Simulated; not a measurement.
Computed results, one entry a study.

```
! title: Stack of 2H-WSTe under Hf2CO2 MXene, shifted by a third of the diagonal in a perpendicular field
! method: plane-wave DFT, PBE-D3(BJ), built-in PAW (and 1 further level or step)
! program: unnamed code
! settings of one run: cutoff 420 eV, 18×18×1 k-mesh, smearing width 0.02585 eV, 2 layers, PAW set soft 2
! cost: 4 runs, 25 min in all on 2 threads of Intel Xeon at 2.50GHz (Skylake/Cascade Lake), shared host (the runs of this entry)
! notes: The program’s warnings: xc potential rough in thin density. Semilocal functionals give gaps that are too small, and excitons are not included. Spin-orbit coupling is left out, which matters for the bands of elements this heavy. The MXene’s terminations sit over the metal atoms of its far layer; the site over carbon or nitrogen, which some compounds prefer, was not run.
! gap without field: 1.01 eV
! ionisation energy, upper face: 5.35 eV
! electron affinity, upper face: 4.34 eV
! step between the vacuum levels: 1.36 eV
! equivalent conductor thickness, atoms held: 11.3 Å
CELL_PARAMETERS angstrom
3.28142 0.00000 0.00000
-1.64071 2.84179 0.00000
0.00000 0.00000 28.77785
ATOMIC_POSITIONS crystal
Te 0.33333 0.66667 0.31274
W 0.00000 0.00000 0.38012
S 0.33333 0.66667 0.43225
O 0.66667 0.33333 0.52763
Hf 0.00000 0.00000 0.55963
C 0.33333 0.66667 0.60731
Hf 0.66667 0.33333 0.65500
O 0.00000 0.00000 0.68726
```

[Logs are printed without paths, hosts, clocks, repeated set-up lines and the standing remarks that a program may print on its own settings, such as how far it seeks lower states.]

[Hosts, paths, dates, database ids (printed as entryN), source tags and the programs' standing remarks are cut or masked in the printed files.]

[Maps of the electrostatic potential energy from the program leave out the sawtooth potential of an applied field or a dipole correction, so their vacuum need not be flat; planar profiles and work functions include it.]
